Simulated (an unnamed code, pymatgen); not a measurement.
# An unknown phase: cell and symmetry from its lines

Radiation: X-rays of λ = 0.6199 Å. One phase. It contains Mo and Zn.

Calculated pattern (pymatgen): kinematic powder X-ray diffraction, neutral independent atoms without anomalous dispersion, Lorentz-polarisation factor of an unpolarised beam without monochromator, no thermal factor. Listed are lines of intensity 0.5 or more between 2° and 40°.

2θ in degrees (relative intensity): 4.122 (3.6), 12.387 (2.2), 14.069 (3.0), 15.795 (100), 16.542 (21), 19.059 (30), 22.794 (1.6), 24.780 (2.1), 25.339 (24), 27.081 (10), 28.421 (16), 29.879 (0.8), 30.642 (0.7), 31.504 (24), 31.900 (11), 33.441 (2.1), 35.072 (1.1), 37.033 (1.4), 38.673 (3.0), 38.773 (4.8), 39.661 (10)

**Task.** Index the lines, give the cell and say what the absences tell of the space group.

A cell with tetragonal axes accounts for every line: 1/d² = (h² + k²)/a² + l²/c². Least squares over the listed lines gives 1/a² = 0.142655 and 1/c² = 0.013463 Å⁻².

```
2θ (°)  1/d² obs  hkl  1/d² calc
 4.122   0.01346  001    0.01346
12.387   0.12116  003    0.12116
14.069   0.15612  101    0.15612
15.795   0.19652  102    0.19651
16.542   0.21541  004    0.21540
19.059   0.28530  110    0.28531
22.794   0.40646  113    0.40647
24.780   0.47922  105    0.47922
25.339   0.50073  114    0.50071
27.081   0.57061  200    0.57062
28.421   0.62729  106    0.62731
29.879   0.69180  203    0.69178
30.642   0.72672  211    0.72674
31.504   0.76714  212    0.76712
31.900   0.78604  204    0.78602
33.441   0.86160  008    0.86161
35.072   0.94499  117    0.94498
37.033   1.04982  215    1.04984
38.673   1.14124  220    1.14124
38.773   1.14692  118    1.14692
39.661   1.19792  216    1.19793
```

Cell: a = 2.6476 Å, c = 8.6186 Å; volume 60.4 Å³.

In the true structure no condition holds for general hkl: the lattice is primitive. Further conditions: hk0: h+k=2n (conditions on zones mark glide planes, those on rows screw axes). Absences alone leave P4/n and P4/nmm; intensities must choose among them.

The lines alone don't give the cell's content. In the model, 2 formula units of ZnMo fill the cell, 15.1 Å³ a site, density 8.87 g/cm³.

The structure behind the pattern is ZnMo in P4/nmm (no. 129, origin choice 1):

```csv
site,atom,x,y,z
2c,Mo,1/2,0,0.3646
2c,Zn,1/2,0,0.8806
```

A made-up structure: cell and coordinates come from a PBE relaxation of a made-up starting structure.

Run times and hardware (ZnMo), all on 4 threads of AMD EPYC 7B13 (Zen 3), shared host:

| program | run | level | atoms | k-mesh | cutoff | wall time |
| --- | --- | --- | --- | --- | --- | --- |
| pymatgen | X-ray powder pattern | – | – | – | – | 1.6 s |
| unnamed code | cell relaxation | PBE | 4 | 10×10×3 | 420 eV | 9.7 s |

[Logs are printed without paths, hosts, clocks, repeated set-up lines and the standing remarks that a program may print on its own settings, such as how far it seeks lower states.]

[A formula made up here can match a known compound.]
